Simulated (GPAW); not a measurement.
## Screening of a field by alpha-Ga2Se3 ferroelectric layer monolayer

How does alpha-Ga2Se3 ferroelectric layer monolayer screen a perpendicular field?

Main program and level: GPAW 26.7.0; GPAW, PAW setups; layer in a repeated cell with vacuum, relaxation of atoms and in-plane cell, in the first sound run; inputs show where later runs differ.

Most raw output is cut from this account.

## Step 1: Set-up

The cell holds 5 atoms: 3 Se and 2 Ga. Its edges and angles: a = 3.840 Å, b = 3.840 Å, c = 20.570 Å, α = 90.0°, β = 90.0°, γ = 120.0°. Vacuum lies along c.

## Step 2: Relaxation

Forces are removed first; all later runs use this geometry.

File run.py:

```python
import json
import numpy as np
from ase import Atoms
from ase.filters import FrechetCellFilter
from ase.optimize import BFGS
from gpaw import GPAW, PW

slab = Atoms(
    ['Se', 'Ga', 'Se', 'Ga', 'Se'],
    positions=[
        [0.00000, 0.00000, 7.00000],
        [-0.00000, 2.21703, 8.23952],
        [-0.00000, 2.21703, 10.65952],
        [1.92000, 1.10851, 12.32015],
        [0.00000, 0.00000, 13.57015]],
    cell=[[3.84, 0.0, 0.0], [-1.92, 3.32554, 0.0], [0.0, 0.0, 20.5701]],
    pbc=[True, True, True])

slab.calc = GPAW(mode=PW(600), xc='PBE', kpts={'size': (9, 9, 1), 'gamma': True},
                 occupations={'name': 'fermi-dirac', 'width': 0.05}, nbands='200%',
                 convergence={'density': 1e-05}, maxiter=200,
                 symmetry={'tolerance': 1e-3}, txt='slab.txt')
result = {}
# The in-plane cell is free; stress needs a cell that repeats along all three vectors
path = []
opt = BFGS(FrechetCellFilter(slab, mask=[1, 1, 0, 0, 0, 1]), maxstep=0.2)
opt.attach(lambda: path.append((slab.get_potential_energy(), slab.positions.tolist(), slab.get_forces().tolist())))
result['relaxed'] = bool(opt.run(fmax=0.02, steps=45))
result['path'] = path
result['cell'] = slab.cell.tolist()
print('in-plane lattice', slab.cell.cellpar().round(4)[[0, 1, 5]])
energy = slab.get_potential_energy()
fermi = slab.calc.get_fermi_level()
v = slab.calc.get_electrostatic_potential().mean((0, 1)) - fermi
n = slab.calc.get_pseudo_density().mean((0, 1))
L = slab.cell[2, 2]
z = np.arange(len(v)) * L / len(v)
low, high = slab.positions[:, 2].min(), slab.positions[:, 2].max()
below, above = np.interp([low - 4.8, high + 4.8], z, v)
slopes = [np.interp(x, z, np.gradient(v, z)) for x in (low - 4.8, high + 4.8)]
eps = np.array([[slab.calc.get_eigenvalues(k, s) for k in range(len(slab.calc.get_ibz_k_points()))]
                for s in range(slab.calc.get_number_of_spins())]) - fermi
top, bottom = eps[eps < 0].max(), eps[eps > 0].min()
dipole = slab.get_dipole_moment()[2]
print(f'energy {energy:.4f} eV, Fermi level {fermi:.4f} eV, dipole {dipole:.5f} e A')
print(f'potential 4.8 A off the faces, from the Fermi level: lower {below:.4f} eV, upper {above:.4f} eV')
print(f'slope of the potential there: lower {slopes[0]:.5f}, upper {slopes[1]:.5f} eV/A')
print(f'nearest levels on the mesh: {top:.4f} and {bottom:.4f} eV')
print('magnetic moment', round(slab.get_magnetic_moment(), 3))
result.update(energy=energy, fermi=fermi, dipole=dipole, below=below, above=above, slopes=slopes, edges=[top, bottom],
              z=z.tolist(), v=v.tolist(), n=n.tolist(), positions=slab.positions.tolist(),
              forces=slab.get_forces(apply_constraint=False).tolist(), moments=slab.get_magnetic_moments().tolist())
json.dump(result, open('result.json', 'w'))
```

Launch:

```console
$ OMP_NUM_THREADS=1 OPENBLAS_NUM_THREADS=1 python run.py
```

Run time: 7.3 min. Hardware: 1 thread of Intel Xeon Platinum 8375C at 2.90GHz (Ice Lake), shared host; peak memory 0.4 GiB.

This step gave:

- dipole along the normal: -0.1347 e·Å
- levels nearest the Fermi level on the mesh: -0.5408, 0.4213 eV from the Fermi level

The electrostatic potential energy of an electron (without an applied field's), less the Fermi level, planar mean by z:

```csv
z (Å),"electrostatic potential energy of an electron (without an applied field's), less the Fermi level, planar mean (eV)"
0.0,5.00
0.5,4.95
1.0,4.91
1.5,4.86
2.0,4.82
2.5,4.77
3.0,4.72
3.5,4.68
4.0,4.63
4.5,4.57
5.0,4.46
5.5,4.16
6.0,2.96
6.5,-1.93
7.0,-14.3
7.5,-10.8
8.0,-8.96
8.5,-7.71
9.0,-0.542
9.5,2.16
10.0,-0.867
10.5,-11.9
11.0,-7.72
11.5,-2.29
12.0,-7.02
12.5,-7.54
13.0,-6.99
13.5,-14.3
14.0,-3.17
14.5,3.38
15.0,5.02
15.5,5.35
16.0,5.40
16.5,5.37
17.0,5.33
17.5,5.28
18.0,5.24
18.5,5.19
19.0,5.15
19.5,5.10
20.0,5.05
```

The pseudo valence density, planar mean oscillates, so the rows of the table below give means over windows of 0.5 Å about each position, cut where the curve ends. Its maxima inside the range that stand out by 2 % of the span (Å: e/Å³): 6.69: 0.293, 7.54: 0.398, 8.74: 0.139, 10.29: 0.291, 11.14: 0.334, 13.03: 0.385, 13.88: 0.294. Its minima: 7.03: 0.198, 8.40: 0.0529, 9.26: 0.108, 10.63: 0.171, 12.17: 0.0518, 13.54: 0.178.

Table of pseudo valence density, planar mean by z; means over each step:

z (Å), pseudo valence density, planar mean (e/Å³) and a bar:
```
      3.0      0.000 
      3.5      0.000 
      4.0      0.000 
      4.5      0.001 
      5.0      0.004 
      5.5      0.019 ##
      6.0      0.079 #######
      6.5      0.225 ###################
      7.0      0.240 ####################
      7.5      0.349 ##############################
      8.0      0.215 ##################
      8.5      0.088 ########
      9.0      0.127 ###########
      9.5      0.123 ###########
     10.0      0.226 ###################
     10.5      0.229 ####################
     11.0      0.297 #########################
     11.5      0.253 ######################
     12.0      0.119 ##########
     12.5      0.182 ################
     13.0      0.352 ##############################
     13.5      0.233 ####################
     14.0      0.251 #####################
     14.5      0.106 #########
     15.0      0.027 ##
     15.5      0.006 #
     16.0      0.001 
     16.5      0.000 
     17.0      0.000 
     17.5      0.000
```

The relaxation lowered the energy of the cell by 0.0528 eV (energies extrapolated to zero smearing; the optimiser's log prints free energies). The largest force left on a free atom is 0.012 eV/Å.

## Step 3: Plane waves, PBE

The work function is the vacuum plateau of the electrostatic potential less the Fermi level; a dipole layer lets the two faces have plateaus of their own.

This step: GPAW, PAW setups; slab in vacuum (GPAW 26.7.0).

The cell differs from the one that the last finished run ended in (c 20.570 → 20.373 Å).

Changes to run.py since step 2:

```diff
@@ -3,4 +3,2 @@
 from ase import Atoms
-from ase.filters import FrechetCellFilter
-from ase.optimize import BFGS
 from gpaw import GPAW, PW
@@ -11,22 +9,15 @@
         [0.00000, 0.00000, 7.00000],
-        [-0.00000, 2.21703, 8.23952],
-        [-0.00000, 2.21703, 10.65952],
-        [1.92000, 1.10851, 12.32015],
-        [0.00000, 0.00000, 13.57015]],
-    cell=[[3.84, 0.0, 0.0], [-1.92, 3.32554, 0.0], [0.0, 0.0, 20.5701]],
-    pbc=[True, True, True])
+        [0.00000, 2.21846, 8.15283],
+        [0.00000, 2.21846, 10.52632],
+        [1.92124, 1.10922, 12.11846],
+        [-0.00000, 0.00000, 13.37300]],
+    cell=[[3.84247, 0.0, 0.0], [-1.92124, 3.32768, 0.0], [0.0, 0.0, 20.373]],
+    pbc=[True, True, False])
 
-slab.calc = GPAW(mode=PW(600), xc='PBE', kpts={'size': (9, 9, 1), 'gamma': True},
+slab.calc = GPAW(mode=PW(400), xc='PBE', kpts={'size': (9, 9, 1), 'gamma': True},
                  occupations={'name': 'fermi-dirac', 'width': 0.05}, nbands='200%',
                  convergence={'density': 1e-05}, maxiter=200,
+                 poissonsolver={'dipolelayer': 'xy'},
                  symmetry={'tolerance': 1e-3}, txt='slab.txt')
 result = {}
-# The in-plane cell is free; stress needs a cell that repeats along all three vectors
-path = []
-opt = BFGS(FrechetCellFilter(slab, mask=[1, 1, 0, 0, 0, 1]), maxstep=0.2)
-opt.attach(lambda: path.append((slab.get_potential_energy(), slab.positions.tolist(), slab.get_forces().tolist())))
-result['relaxed'] = bool(opt.run(fmax=0.02, steps=45))
-result['path'] = path
-result['cell'] = slab.cell.tolist()
-print('in-plane lattice', slab.cell.cellpar().round(4)[[0, 1, 5]])
 energy = slab.get_potential_energy()
```

Elapsed: 29 s, on 1 thread; peak memory 0.21 GiB.

Numbers from this step:

- dipole along the normal: -0.08084 e·Å
- levels nearest the Fermi level on the mesh: -0.5302, 0.4103 eV from the Fermi level
- upper work function: 5.571 eV
- lower work function: 4.427 eV
- upper ionisation energy: 6.101 eV

The electrostatic potential energy of an electron (without an applied field's), less the Fermi level, planar mean by z:

z (Å), electrostatic potential energy of an electron (without an applied field's), less the Fermi level, planar mean (eV) and a bar from the least value:
```
      0.0        5.0 #############################
      0.5        4.4 ############################
      1.0        4.4 ############################
      1.5        4.4 ############################
      2.0        4.4 ############################
      2.5        4.4 ############################
      3.0        4.4 ############################
      3.5        4.4 ############################
      4.0        4.4 ############################
      4.5        4.4 ############################
      5.0        4.3 ############################
      5.5        3.9 ############################
      6.0        2.2 #########################
      6.5       -4.5 ################
      7.0      -15.9 
      7.5       -9.1 #########
      8.0       -9.6 #########
      8.5       -5.9 ##############
      9.0        0.6 #######################
      9.5        2.0 #########################
     10.0       -3.0 ##################
     10.5      -13.5 ###
     11.0       -5.2 ###############
     11.5       -2.8 ##################
     12.0       -8.2 ###########
     12.5       -6.5 #############
     13.0       -8.9 ##########
     13.5      -12.8 ####
     14.0       -0.7 #####################
     14.5        4.1 ############################
     15.0        5.2 ##############################
     15.5        5.5 ##############################
     16.0        5.6 ##############################
     16.5        5.6 ##############################
     17.0        5.6 ##############################
     17.5        5.6 ##############################
     18.0        5.6 ##############################
     18.5        5.6 ##############################
     19.0        5.6 ##############################
     19.5        5.6 ##############################
     20.0        5.5 ##############################
```

The pseudo valence density, planar mean oscillates, so the rows of the table below give means over windows of 0.5 Å about each position, cut where the curve ends. Its maxima inside the range that stand out by 2 % of the span (Å: e/Å³): 6.58: 0.296, 7.43: 0.399, 8.70: 0.142, 10.19: 0.289, 11.04: 0.331, 12.95: 0.383, 13.79: 0.292. Its minima: 7.00: 0.187, 8.28: 0.0530, 9.13: 0.108, 10.61: 0.195, 12.10: 0.0494, 13.37: 0.178.

Pseudo valence density, planar mean against z; means over each step:

```csv
z (Å),"pseudo valence density, planar mean (e/Å³)"
3.0,1.8e-5
3.5,7.7e-5
4.0,3.2e-4
4.5,0.00149
5.0,0.00637
5.5,0.0276
6.0,0.111
6.5,0.250
7.0,0.245
7.5,0.352
8.0,0.154
8.5,0.107
9.0,0.120
9.5,0.140
10.0,0.247
10.5,0.229
11.0,0.306
11.5,0.221
12.0,0.100
12.5,0.242
13.0,0.333
13.5,0.237
14.0,0.221
14.5,0.0774
15.0,0.0196
15.5,0.00432
16.0,9.8e-4
16.5,2.3e-4
17.0,5.1e-5
17.5,1.2e-5
```

The layer is gapped, so the Fermi level lies somewhere inside the gap, set by smearing and numerics, and these work functions are no property of the material; the band edges below the vacuum level are. The potential is flat to 4.9e-5 eV/Å where it is read, so the vacuum is wide enough.

## Step 4: Field on

A uniform field along the normal polarises the slab; the atoms stay fixed, so this is the electronic response alone.

Changes to run.py since step 3:

```diff
@@ -4,2 +4,3 @@
 from gpaw import GPAW, PW
+from gpaw.external import ConstantElectricField
 
@@ -20,2 +21,3 @@
                  poissonsolver={'dipolelayer': 'xy'},
+                 external=ConstantElectricField(-0.2, [0, 0, 1]),
                  symmetry={'tolerance': 1e-3}, txt='slab.txt')
```

The job ended after 58 s (1 thread; peak memory 0.3 GiB).

Numbers from this step:

| Quantity | Value |
| --- | --- |
| dipole along the normal | -0.1971 e·Å |
| levels nearest the Fermi level on the mesh | -0.5547, 0.4359 eV from the Fermi level |
| potential below the slab, the applied field's own ramp left out | 3.605 eV from the Fermi level |
| potential above the slab, the applied field's own ramp left out | 6.395 eV from the Fermi level |

The electrostatic potential energy of an electron (without an applied field's), less the Fermi level, planar mean oscillates, so the rows of the table below give means over windows of 1 Å about each position, cut where the curve ends. Its maxima inside the range that stand out by 2 % of the span (Å: eV): 7.6: -8.69, 9.4: 2.00, 11.4: -2.01, 12.7: -5.36, 18.1: 6.40. Its minima: 7.0: -16.5, 8.1: -10.2, 10.5: -13.5, 12.1: -8.37, 13.4: -13.8.

Table of electrostatic potential energy of an electron (without an applied field's), less the Fermi level, planar mean by z; means over each step:

```csv
z (Å),"electrostatic potential energy of an electron (without an applied field's), less the Fermi level, planar mean (eV)"
0,4.13
1,3.61
2,3.61
3,3.60
4,3.60
5,3.46
6,0.652
7,-12.4
8,-9.08
9,-0.514
10,-4.27
11,-6.45
12,-6.40
13,-9.06
14,-1.46
15,5.88
16,6.37
17,6.39
18,6.39
19,6.39
20,6.22
```

The dipole is now -0.197 e Å, against -0.081 in the run without a field.

## Step 5: Field on

Changes to run.py since step 4:

```diff
@@ -21,3 +21,3 @@
                  poissonsolver={'dipolelayer': 'xy'},
-                 external=ConstantElectricField(-0.2, [0, 0, 1]),
+                 external=ConstantElectricField(-0.1, [0, 0, 1]),
                  symmetry={'tolerance': 1e-3}, txt='slab.txt')
```

It took 60 s on 1 thread; peak memory 0.3 GiB.

This step gave:

```
dipole along the normal                                         : -0.1390 e·Å
levels nearest the Fermi level on the mesh                      : -0.5427, 0.4232 eV from the Fermi level
potential below the slab, the applied field's own ramp left out : 4.015 eV from the Fermi level
potential above the slab, the applied field's own ramp left out : 5.982 eV from the Fermi level
```

Electrostatic potential energy of an electron (without an applied field's), less the Fermi level, planar mean against z:

```csv
z (Å),"electrostatic potential energy of an electron (without an applied field's), less the Fermi level, planar mean (eV)"
0.0,5.00
0.5,4.02
1.0,4.02
1.5,4.02
2.0,4.02
2.5,4.02
3.0,4.02
3.5,4.01
4.0,4.01
4.5,3.99
5.0,3.91
5.5,3.53
6.0,1.85
6.5,-4.82
7.0,-16.2
7.5,-9.35
8.0,-9.79
8.5,-6.01
9.0,0.462
9.5,1.96
10.0,-2.98
10.5,-13.5
11.0,-5.12
11.5,-2.71
12.0,-8.05
12.5,-6.30
13.0,-8.68
13.5,-12.5
14.0,-0.332
14.5,4.45
15.0,5.63
15.5,5.90
16.0,5.96
16.5,5.98
17.0,5.98
17.5,5.98
18.0,5.98
18.5,5.98
19.0,5.98
19.5,5.98
20.0,5.90
```

The dipole is now -0.139 e Å, against -0.081 in the run without a field.

## Step 6: Field on

Changes to run.py since step 5:

```diff
@@ -21,3 +21,3 @@
                  poissonsolver={'dipolelayer': 'xy'},
-                 external=ConstantElectricField(-0.1, [0, 0, 1]),
+                 external=ConstantElectricField(-0.05, [0, 0, 1]),
                  symmetry={'tolerance': 1e-3}, txt='slab.txt')
```

Run time: 61 s. Hardware: 1 thread; peak memory 0.3 GiB.

The electrostatic potential energy of an electron (without an applied field's), less the Fermi level, planar mean by z:

```csv
z (Å),"electrostatic potential energy of an electron (without an applied field's), less the Fermi level, planar mean (eV)"
0.0,5.00
0.5,4.22
1.0,4.22
1.5,4.22
2.0,4.22
2.5,4.22
3.0,4.22
3.5,4.22
4.0,4.22
4.5,4.20
5.0,4.11
5.5,3.73
6.0,2.04
6.5,-4.64
7.0,-16.0
7.5,-9.23
8.0,-9.69
8.5,-5.93
9.0,0.520
9.5,1.99
10.0,-2.96
10.5,-13.5
11.0,-5.16
11.5,-2.77
12.0,-8.13
12.5,-6.40
13.0,-8.81
13.5,-12.7
14.0,-0.508
14.5,4.26
15.0,5.43
15.5,5.70
16.0,5.76
16.5,5.77
17.0,5.77
17.5,5.78
18.0,5.78
18.5,5.78
19.0,5.78
19.5,5.78
20.0,5.71
```

## Step 7: Field on

Changes to run.py since step 6:

```diff
@@ -21,3 +21,3 @@
                  poissonsolver={'dipolelayer': 'xy'},
-                 external=ConstantElectricField(-0.05, [0, 0, 1]),
+                 external=ConstantElectricField(0.05, [0, 0, 1]),
                  symmetry={'tolerance': 1e-3}, txt='slab.txt')
```

Wall time 59 s (1 thread); peak memory 0.3 GiB.

## Step 8: Field on

Changes to run.py since step 7:

```diff
@@ -21,3 +21,3 @@
                  poissonsolver={'dipolelayer': 'xy'},
-                 external=ConstantElectricField(0.05, [0, 0, 1]),
+                 external=ConstantElectricField(0.1, [0, 0, 1]),
                  symmetry={'tolerance': 1e-3}, txt='slab.txt')
```

Elapsed: 62 s, on 1 thread; peak memory 0.3 GiB.

The dipole is now -0.0225 e Å, against -0.081 in the run without a field.

## Step 9: Field on

Changes to run.py since step 8:

```diff
@@ -21,3 +21,3 @@
                  poissonsolver={'dipolelayer': 'xy'},
-                 external=ConstantElectricField(0.1, [0, 0, 1]),
+                 external=ConstantElectricField(0.2, [0, 0, 1]),
                  symmetry={'tolerance': 1e-3}, txt='slab.txt')
```

It took 59 s on 1 thread; peak memory 0.3 GiB.

The electrostatic potential energy of an electron (without an applied field's), less the Fermi level, planar mean by z:

```csv
z (Å),"electrostatic potential energy of an electron (without an applied field's), less the Fermi level, planar mean (eV)"
0.0,5.01
0.5,5.26
1.0,5.26
1.5,5.26
2.0,5.26
2.5,5.26
3.0,5.26
3.5,5.26
4.0,5.25
4.5,5.23
5.0,5.13
5.5,4.73
6.0,2.98
6.5,-3.79
7.0,-15.3
7.5,-8.60
8.0,-9.18
8.5,-5.54
9.0,0.815
9.5,2.18
10.0,-2.90
10.5,-13.6
11.0,-5.35
11.5,-3.08
12.0,-8.55
12.5,-6.93
13.0,-9.46
13.5,-13.4
14.0,-1.38
14.5,3.30
15.0,4.43
15.5,4.68
16.0,4.74
16.5,4.75
17.0,4.75
17.5,4.75
18.0,4.75
18.5,4.75
19.0,4.75
19.5,4.75
20.0,4.77
```

The dipole is now 0.0357 e Å, against -0.081 in the run without a field.

(Part 1 of 2 ends here.)

[Logs are printed without paths, hosts, clocks, repeated set-up lines and the standing remarks that a program may print on its own settings, such as how far it seeks lower states.]

[Hosts, paths, dates, database ids (printed as entryN), source tags and the programs' standing remarks are cut or masked in the printed files.]
